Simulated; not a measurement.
# Offsets and T(E) for GaN/AlN, part 2 of 5

Is the second crystal in GaN/AlN a barrier for electrons, for holes, or both? The lead is GaN wurtzite(0001) and the layer set into it AlN wurtzite(0001), on a common net of side 3.22 Å (+0.0 % and +2.9 % against typed lattice constants near PBE's). Layer spacings come from each crystal relaxed along the normal on that net, and the joins take bond lengths estimated from both crystals. The first steps treat the bulk crystals alone. PBEsol has lattice constants of its own, so the true strain differs.

PBEsol DFT, plane waves, PAW files (the session's first sound run).

So far. Step 3 (The bulk crystal and its band edges, strain 0, crystal …): The searched edges give 1.76 eV, as on the mesh.

**4. Relaxing along the normal, strain 0.0288, crystal AlN wurtzite(0001)**

System of this step: AlN. Symmetry: P6_3mc, No. 186, hexagonal system. Conventional cell: a = 3.220 Å, b = 3.220 Å, c = 4.919 Å, α = 90.00°, β = 90.00°, γ = 120.00°. Al has 4 N at 1.88 to 1.95 Å nearest. Nearest to N lie 4 Al at 1.88 to 1.95 Å. Farther neighbours and most contacts between anions are not listed.

The crystal is held to the common net and relaxed along the normal.

File input.yaml:

```yaml
crystal:
  lattice:
    - [3.22, 0.0, 0.0]
    - [-1.61, 2.7886018002, 0.0]
    - [0.0, 0.0, 4.9189584665]
  atoms:
    - { symbol: Al, position: [0.3333333333, 0.6666666667, 0.0] }
    - { symbol: "N", position: [0.3333333333, 0.6666666667, 0.382] }
    - { symbol: Al, position: [0.6666666667, 0.3333333333, 0.5] }
    - { symbol: "N", position: [0.6666666667, 0.3333333333, 0.882] }
kpoints:
  mp_grid: { grid: [8, 8, 6] }
scf:
  occupations: { method: fixed }
  max_iter: 120
hamiltonian:
  xc: pbesol
output: {}
relax:
  f_tol: 0.01
  max_steps: 40
  cell: { fix: [a, b, angles] }
```

Run with:

```sh
$ dft run input.yaml --threads 8 --pin off --max-ram 16384MiB --backend cpu --events-out ev --progress --plain --runs-dir out
```

Numbers of over 12 decimals in the logs are rounded to 6 here.

Output:

```text
[...]
Crystal: 4 atoms, lattice volume = 44.169 Å³
Basis set: ecut = 420 eV, 881 PW (Γ), exchange–correlation on 48×48×72 points (8 copies of the dense FFT grid, shifted against one another)
Bands: 12, of which v1, the nominal top of the filled ones, is band 8 counted from 1 (7 counted from 0)
Symmetry: 12 space group operations
[...]
k-points: 40 of 384 (time reversal used)
[...]
SCF iter   1: F=—  HF=-1811.782848 eV  |F-HF|=—  |Δ(HF+E_count)|=         —  Δρ=1.01e-2  dr2=4.85e-2  ethr=1.77e-3  ⟨swp⟩=5.0  Hψ=2656  notcnv=0  defer=67
[...]
SCF iter   6: F=-1811.769036 eV  HF=-1811.769036 eV  |F-HF|=7.03e-11  |Δ(HF+E_count)|=   8.74e-9  Δρ=7.03e-7  dr2=6.29e-11  ethr=9.86e-11  ⟨swp⟩=1.4  Hψ=1448  notcnv=0
SCF 1 converged in 6 iterations: F = -1811.769036 eV  dr2 = 6.29e-11
[...]
relax step   1: F+E_penalty+E_count = -1811.76903607 eV  Δ(F+E_penalty+E_count) = +0.000e0 eV  max|allowed force component| = 4.832e-1 eV/Å  Δτ_max = 0.0000 Å  P = -9.641 GPa  Ω = 44.169 Å³  fix = [a, b, alpha, beta, gamma]  reactions: a -15.180, b -15.180 GPa  (6 SCF iters, dr2 threshold 1.00e-7 eV, accepted)
Crystal: 4 atoms, lattice volume = 43.953 Å³
Basis set: ecut = 420 eV, 869 PW (Γ), exchange–correlation on 48×48×72 points (8 copies of the dense FFT grid, shifted against one another)
[...]
SCF iter   5: F=-1811.780696 eV  HF=-1811.780696 eV  |F-HF|=1.52e-9  |Δ(HF+E_count)|=   7.84e-8  Δρ=4.81e-6  dr2=2.69e-9  ethr=2.50e-9  ⟨swp⟩=3.9  Hψ=1354  notcnv=0
SCF 2 converged in 5 iterations: F = -1811.780696 eV  dr2 = 2.69e-9
relax step   2: F+E_penalty+E_count = -1811.78069590 eV  Δ(F+E_penalty+E_count) = -1.166e-2 eV  max|allowed force component| = 3.551e-1 eV/Å  Δτ_max = 0.0079 Å  P = -9.088 GPa  Ω = 43.953 Å³  energy of the carried Pulay correction = +6.543e-4 eV  fix = [a, b, alpha, beta, gamma]  reactions: a -14.524, b -14.524 GPa  (5 SCF iters, dr2 threshold 4.00e-7 eV, accepted)
Crystal: 4 atoms, lattice volume = 44.214 Å³
[...]
SCF iter   5: F=-1811.785139 eV  HF=-1811.785139 eV  |F-HF|=2.34e-8  |Δ(HF+E_count)|=   1.63e-7  Δρ=1.31e-5  dr2=3.86e-8  ethr=2.50e-9  ⟨swp⟩=2.1  Hψ=1691  notcnv=0
SCF 3 converged in 5 iterations: F = -1811.785139 eV  dr2 = 3.86e-8
[...]
relax step   3: F+E_penalty+E_count = -1811.78513867 eV  Δ(F+E_penalty+E_count) = -4.443e-3 eV  max|allowed force component| = 1.287e-1 eV/Å  Δτ_max = 0.0179 Å  P = -10.627 GPa  Ω = 44.214 Å³  energy of the carried Pulay correction = -1.362e-4 eV  fix = [a, b, alpha, beta, gamma]  reactions: a -13.893, b -13.893 GPa  (5 SCF iters, dr2 threshold 4.00e-7 eV, accepted)
[...]
relax step   4: F+E_penalty+E_count = -1811.79270351 eV  Δ(F+E_penalty+E_count) = -7.565e-3 eV  max|allowed force component| = 1.648e-3 eV/Å  Δτ_max = 0.0000 Å  P = -8.935 GPa  Ω = 43.757 Å³  energy of the carried Pulay correction = +1.255e-3 eV  fix = [a, b, alpha, beta, gamma]  reactions: a -13.307, b -13.307 GPa  (5 SCF iters, dr2 threshold 4.00e-7 eV, accepted)
[...]
relax step   5: F+E_penalty+E_count = -1811.79282324 eV  Δ(F+E_penalty+E_count) = -1.197e-4 eV  max|allowed force component| = 4.140e-4 eV/Å  Δτ_max = 0.0005 Å  P = -8.829 GPa  Ω = 43.725 Å³  energy of the carried Pulay correction = +1.352e-3 eV  fix = [a, b, alpha, beta, gamma]  reactions: a -13.235, b -13.235 GPa  (4 SCF iters, dr2 threshold 9.27e-8 eV, accepted)
[...]
relax step   6: F+E_penalty+E_count = -1811.79140902 eV  Δ(F+E_penalty+E_count) = +1.414e-3 eV  max|allowed force component| = 4.587e-4 eV/Å  Δτ_max = 0.0000 Å  P = -8.880 GPa  Ω = 43.725 Å³  fix = [a, b, alpha, beta, gamma]  reactions: a -13.269, b -13.269 GPa  stress off target by 1.02e-1 GPa on what of the cell is left free  SCF on the basis re-selected at this cell (its energy is not comparable with the rows above)  (5 SCF iters)
[...]
relax step   7: F+E_penalty+E_count = -1811.79147154 eV  Δ(F+E_penalty+E_count) = -6.252e-5 eV  max|allowed force component| = 2.343e-5 eV/Å  Δτ_max = 0.0003 Å  P = -8.820 GPa  Ω = 43.707 Å³  energy of the carried Pulay correction = +5.651e-5 eV  fix = [a, b, alpha, beta, gamma]  reactions: a -13.230, b -13.230 GPa  (4 SCF iters, dr2 threshold 2.60e-8 eV, accepted)
[...]
SCF iter   5: F=-1811.791423 eV  HF=-1811.791423 eV  |F-HF|=2.27e-13  |Δ(HF+E_count)|=  2.32e-11  Δρ=4.08e-8  dr2=3.96e-13  ethr=1.00e-12  ⟨swp⟩=4.0  Hψ=1532  notcnv=0
SCF 8 converged in 5 iterations: F = -1811.791423 eV  dr2 = 3.96e-13
relax step   8: F+E_penalty+E_count = -1811.79142295 eV  Δ(F+E_penalty+E_count) = +4.859e-5 eV  max|allowed force component| = 6.578e-6 eV/Å  Δτ_max = 0.0000 Å  P = -8.821 GPa  Ω = 43.707 Å³  fix = [a, b, alpha, beta, gamma]  reactions: a -13.230, b -13.230 GPa  stress off target by 3.38e-3 GPa on what of the cell is left free  SCF on the basis re-selected at this cell (its energy is not comparable with the rows above)  (5 SCF iters)
[...]
SCF converged after 5 iterations
Free energy (F): -1811.791423 eV
[...]
Internal energy: -1811.791423 eV  (E = F + TS)
E sigma→0 (E₀):  -1811.791423 eV
Fermi energy:    6.906615 eV
[...]
--- Stress (GPa, compression-positive) ---
      -13.229752       0.000000       0.000000
        0.000000     -13.229752       0.000000
        0.000000       0.000000      -0.003382
  P = ⅓ Tr σ = -8.8210 GPa (-88.210 kbar)
--- Relaxed structure (6 steps of the walk, 6 accepted, 2 SCFs on fresh bases) ---
[...]
cell:  # Å, volume = 43.7071 Å³
    - [3.220000, 0, 0.0]
    - [-1.610000, 2.788602, 0.0]
    - [0.0, 0.0, 4.867537]
  atoms:
    - { symbol: Al, position: [0.333333, 0.666667, -0.00542805] }
    - { symbol: N, position: [0.333333, 0.666667, 0.387428] }
    - { symbol: Al, position: [0.666667, 0.333333, 0.494572] }
    - { symbol: N, position: [0.666667, 0.333333, 0.887428] }
```

Wall time 5.2 s (8 threads of Intel Xeon at 2.70GHz, shared host); peak memory 0.4 GiB.

Relaxation path:

```
step  energy less that of the first step (eV)  largest force component (eV/Å)  pressure (GPa)  volume (Å³)
   1                                   0.0000                          0.4832           -9.64        44.17
   2                                  -0.0117                          0.3551           -9.09        43.95
   3                                  -0.0161                          0.1287          -10.63        44.21
   4                                  -0.0237                          0.0016           -8.94        43.76
   5                                  -0.0238                          0.0004           -8.83        43.73
  6*                                  -0.0224                          0.0005           -8.88        43.73
   7                                  -0.0224                          0.0000           -8.82        43.71
  8*                                  -0.0224                          0.0000           -8.82        43.71
```

Relaxation steps marked * repeat the geometry before them on a plane-wave basis chosen anew for their cell, so energy and pressure can jump there.

The run keeps the 12 symmetry operations that it works with, so distortions that break them were not tested.

```
conventional cell, symmetrised  before  after  change
                         a (Å)   3.220  3.220  +0.0 %
                         b (Å)   3.220  3.220  +0.0 %
                         c (Å)   4.919  4.868  -1.0 %
              volume (Å³/atom)   11.04  10.93  -1.0 %
```

The atoms that moved most (Å, as changes of fractional coordinates times the final cell):

```
atom     dx     dy      dz  length
  N2  0.000  0.000   0.026   0.026
 Al3  0.000  0.000  -0.026   0.026
 Al1  0.000  0.000  -0.026   0.026
  N4  0.000  0.000   0.026   0.026
```

Final coordinates:

```xyz
4
Lattice="3.2200 0.0000 0.0000 -1.6100 2.7886 0.0000 0.0000 0.0000 4.8675" Properties=species:S:1:pos:R:3 pbc="T T T"
Al    0.0000    1.8591   -0.0264
N     0.0000    1.8591    1.8858
Al    1.6100    0.9295    2.4073
N     1.6100    0.9295    4.3196
```

This step gave:

| Quantity | Value |
| --- | --- |
| free energy | -1811.7914 eV |
| Fermi energy | 6.907 eV |
| pressure | -8.821 GPa |

The cell shrank by 1.0 % in volume. First to last step the energy falls by 0.022 eV, across changes of basis; the largest move, 0.026 Å, is that of N2 and 3 other atoms alike.

**5. Band edges, strain 0.0288, crystal AlN wurtzite(0001)**

The band edges of the next crystal.

File input.yaml:

```yaml
crystal:
  lattice:
    - [3.22, 0.0, 0.0]
    - [-1.61, 2.7886018002, 0.0]
    - [0.0, 0.0, 4.8675371479]
  atoms:
    - { symbol: Al, position: [0.3333333333, 0.6666666667, -0.0054280548] }
    - { symbol: "N", position: [0.3333333333, 0.6666666667, 0.3874280548] }
    - { symbol: Al, position: [0.6666666667, 0.3333333333, 0.4945719452] }
    - { symbol: "N", position: [0.6666666667, 0.3333333333, 0.8874280548] }
kpoints:
  mp_grid: { grid: [12, 12, 6] }
  band_path: { path: [VBM, CBM], npoints: 24 }
scf:
  occupations: { method: fixed }
  max_iter: 120
hamiltonian:
  xc: pbesol
output:
  eigenvalues: true
checkpoint:
  write: AlN.run
  compress: false
  write_wavefunctions: false
```

Output:

```text
[...]
Crystal: 4 atoms, lattice volume = 43.707 Å³
Basis set: ecut = 420 eV, 869 PW (Γ)
Bands: 12, of which v1, the nominal top of the filled ones, is band 8 counted from 1 (7 counted from 0)
Symmetry: 12 space group operations
[...]
k-points: 76 of 864 (time reversal used)
[...]
SCF iter   1: F=—  HF=-1811.805050 eV  |F-HF|=—  |Δ(HF+E_count)|=         —  Δρ=1.01e-2  dr2=4.75e-2  ethr=1.77e-3  ⟨swp⟩=5.0  Hψ=5072  notcnv=0  defer=129
[...]
SCF iter   6: F=-1811.791651 eV  HF=-1811.791651 eV  |F-HF|=6.80e-11  |Δ(HF+E_count)|=   8.28e-9  Δρ=7.17e-7  dr2=6.53e-11  ethr=9.84e-11  ⟨swp⟩=3.3  Hψ=4792  notcnv=0
SCF 1 converged in 6 iterations: F = -1811.791651 eV  dr2 = 6.53e-11
[...]
SCF converged after 6 iterations
Free energy (F): -1811.791651 eV
[...]
Internal energy: -1811.791651 eV  (E = F + TS)
E sigma→0 (E₀):  -1811.791651 eV
Fermi energy:    6.906605 eV
[...]
--- Band table (eV; the first three rows and the last of 76) ---
  k-point 0: bands = [... 4 lower, 5.4661, 6.2818, 6.2818, 6.9066, 10.3205, 12.2924, 16.7782, 16.7782]
  k-point 1: bands = [... 4 lower, 5.5172, 6.2238, 6.2238, 6.2817, 10.8320, 12.3998, 16.7366, 16.7366]
  k-point 2: bands = [... 4 lower, 5.6595, 5.6595, 6.0678, 6.0678, 11.7521, 12.5872, 16.5492, 16.7813]
  k-point 75: bands = [... 4 lower, 2.8498, 2.8498, 6.0661, 6.0661, 13.9803, 13.9803, 14.2517, 14.2517]
```

Elapsed: 1.9 s, on 8 threads; peak memory 0.41 GiB.

Numbers from this step:

| Quantity | Value |
| --- | --- |
| free energy | -1811.7917 eV |
| gap on the k-mesh | 3.414 eV |
| gap on path | 3.414 eV, by band count; negative where bands overlap |

Levels at VBM (eV): -5.96, -1.44, -1.44, -0.62, -0.62, 0.00, 3.41, 5.39.

The searched edges give 3.41 eV, as on the mesh.

**6. T(E) of the stack, stack GaN 16 / AlN 4, barrier thickness 4.88 Å**

This step: PBEsol DFT, plane waves, PAW files; ballistic transmission by layer matching, the first crystal as both leads.

System of this step: GaN (16) / AlN (4). The cell holds 20 atoms: 10 N, 8 Ga and 2 Al. Cell: a = 3.220 Å, b = 3.220 Å, c = 25.490 Å, α = 90.0°, β = 90.0°, γ = 120.0°. Regions: 0: GaN, 16 atoms (8 N and 8 Ga); 1: AlN, 4 atoms (2 N and 2 Al). The structure's axis is c.

The layer is set into the first crystal, whose middle serves as both leads. T(E) is solved over a window about the lead's gap, at the wavevectors (0, 0).

File input.yaml:

```yaml
crystal:
  lattice:
    - [3.22, 0.0, 0.0]
    - [-1.61, 2.7886018002, 0.0]
    - [0.0, 0.0, 25.4904166783]
  atoms:
    - { symbol: "N", position: [0.3333333333, 0.6666666667, 0.0] }
    - { symbol: Ga, position: [0.6666666667, 0.3333333333, 0.0243723542] }
    - { symbol: "N", position: [0.6666666667, 0.3333333333, 0.1011305533] }
    - { symbol: Ga, position: [0.3333333333, 0.6666666667, 0.1255029074] }
    - { symbol: "N", position: [0.3333333333, 0.6666666667, 0.2022611065] }
    - { symbol: Ga, position: [0.6666666667, 0.3333333333, 0.2266334607] }
    - { symbol: "N", position: [0.6666666667, 0.3333333333, 0.3033916598] }
    - { symbol: Ga, position: [0.3333333333, 0.6666666667, 0.3277640139] }
    - { symbol: "N", position: [0.3333333333, 0.6666666667, 0.404522213] }
    - { symbol: Ga, position: [0.6666666667, 0.3333333333, 0.4288945672] }
    - { symbol: "N", position: [0.6666666667, 0.3333333333, 0.5056527663] }
    - { symbol: Ga, position: [0.3333333333, 0.6666666667, 0.5300251205] }
    - { symbol: "N", position: [0.3333333333, 0.6666666667, 0.6067833195] }
    - { symbol: Ga, position: [0.6666666667, 0.3333333333, 0.6311556737] }
    - { symbol: "N", position: [0.6666666667, 0.3333333333, 0.7079138728] }
    - { symbol: Ga, position: [0.3333333333, 0.6666666667, 0.732286227] }
    - { symbol: "N", position: [0.3333333333, 0.6666666667, 0.8083705106] }
    - { symbol: Al, position: [0.6666666667, 0.3333333333, 0.8288302337] }
    - { symbol: "N", position: [0.6666666667, 0.3333333333, 0.9038482976] }
    - { symbol: Al, position: [0.3333333333, 0.6666666667, 0.9243080207] }
kpoints:
  mp_grid: { grid: [12, 12, 1] }
scf:
  occupations: { method: fixed }
  max_iter: 120
hamiltonian:
  xc: pbesol
output:
  eigenvalues: true
  transmission:
    leads: [[6, 10]]
    kpoints: [[0.0, 0.0]]
    e_range: [-1.5, 3.8]
    de: 0.07
  write_potential: true
  write_density: true
  volumetric_format: npy
```

Output:

```text
[...]
Crystal: 20 atoms, lattice volume = 228.886 Å³
Basis set: ecut = 420 eV, 4549 PW (Γ)
Bands: 100, of which v1, the nominal top of the filled ones, is band 80 counted from 1 (79 counted from 0)
Symmetry: 6 space group operations
[...]
k-points: 19 of 144 (time reversal used)
[...]
SCF iter   1: F=—  HF=-34794.541875 eV  |F-HF|=—  |Δ(HF+E_count)|=         —  Δρ=1.21e-2  dr2=3.56e-1  ethr=1.77e-3  ⟨swp⟩=4.8  Hψ=5945  notcnv=0  defer=322
[...]
SCF iter   8: F=-34794.440471 eV  HF=-34794.440471 eV  |F-HF|=9.00e-9  |Δ(HF+E_count)|=   2.21e-8  Δρ=3.20e-6  dr2=2.37e-8  ethr=6.25e-11  ⟨swp⟩=11.8  Hψ=8506  notcnv=0
SCF 1 converged in 8 iterations: F = -34794.440471 eV  dr2 = 2.37e-8
[...]
transmission: 7 of 33 steps passed
transmission: 23 of 33 steps passed
transmission: 33 of 33 steps passed
SCF converged after 8 iterations
Free energy (F): -34794.440471 eV
[...]
Internal energy: -34794.440471 eV  (E = F + TS)
E sigma→0 (E₀):  -34794.440471 eV
Fermi energy:    9.150198 eV
[...]
--- Band table (eV; the first three rows and the last of 19) ---
  k-point 0: bands = [... 76 lower, 8.8878, 8.9747, 9.1502, 9.1502, 10.8466, 11.6683, 11.9659, 12.6047, ... 16 higher]
  k-point 1: bands = [... 76 lower, 8.7975, 8.8084, 8.9552, 9.0808, 11.3728, 12.0237, 12.3277, 12.9885, ... 16 higher]
  k-point 2: bands = [... 76 lower, 8.4664, 8.5941, 8.7826, 8.8864, 12.2347, 12.6875, 13.0085, 13.5853, ... 16 higher]
  k-point 18: bands = [... 76 lower, 7.3316, 7.3533, 7.7145, 7.7280, 13.8605, 14.4069, 14.5970, 15.1038, ... 16 higher]
--- Transmission ---
  basis      : 85 plane waves across, 33 finite elements along
  points     : 1, as listed
  energies   : 76 from -1.500000 to 3.750000 eV about the Fermi level, 0.070000 eV apart; the leads are filled to 0.848198 eV, and channels, transmission and decay are at 0.880000 eV
  crystal 0  : N2Ga2, at the sites [6, 10], period 5.1557 Å, over 20.62 Å; its Hamiltonian steps by up to 257.8 meV: too much for a lead, lay more layers or, if its atoms are ordered, name the step of that order
    offset         : up to 0.0000 Å between an atom of the period and one for which it stands
    channels       : 0.000000e0 a spin
    conductance    : none, the energies end too early or step too widely for 300 K: set another output.transmission.e_range or a lower de, or, where they end at an eighth of basis.ecutwfc, a higher one
    slowest decay  : 0.1270 /Å at (0.0000, 0.0000)
  junction   : crystal 0 to crystal 0, 11.60 to 31.94 Å
    transmission   : 0.000000e0 a spin
[...]
```

It took 10 s on 8 threads; peak memory 1.3 GiB; 71 s of CPU time.

The run converged, but its result is set aside: the leads' potential steps by 258 meV from one period to the next, far too much for a lead.

(Continued in part 3 of 5.)

[Logs are printed without paths, hosts, clocks, repeated set-up lines and the standing remarks that a program may print on its own settings, such as how far it seeks lower states.]

[Hosts, paths, dates, database ids (printed as entryN), source tags and the programs' standing remarks are cut or masked in the printed files.]
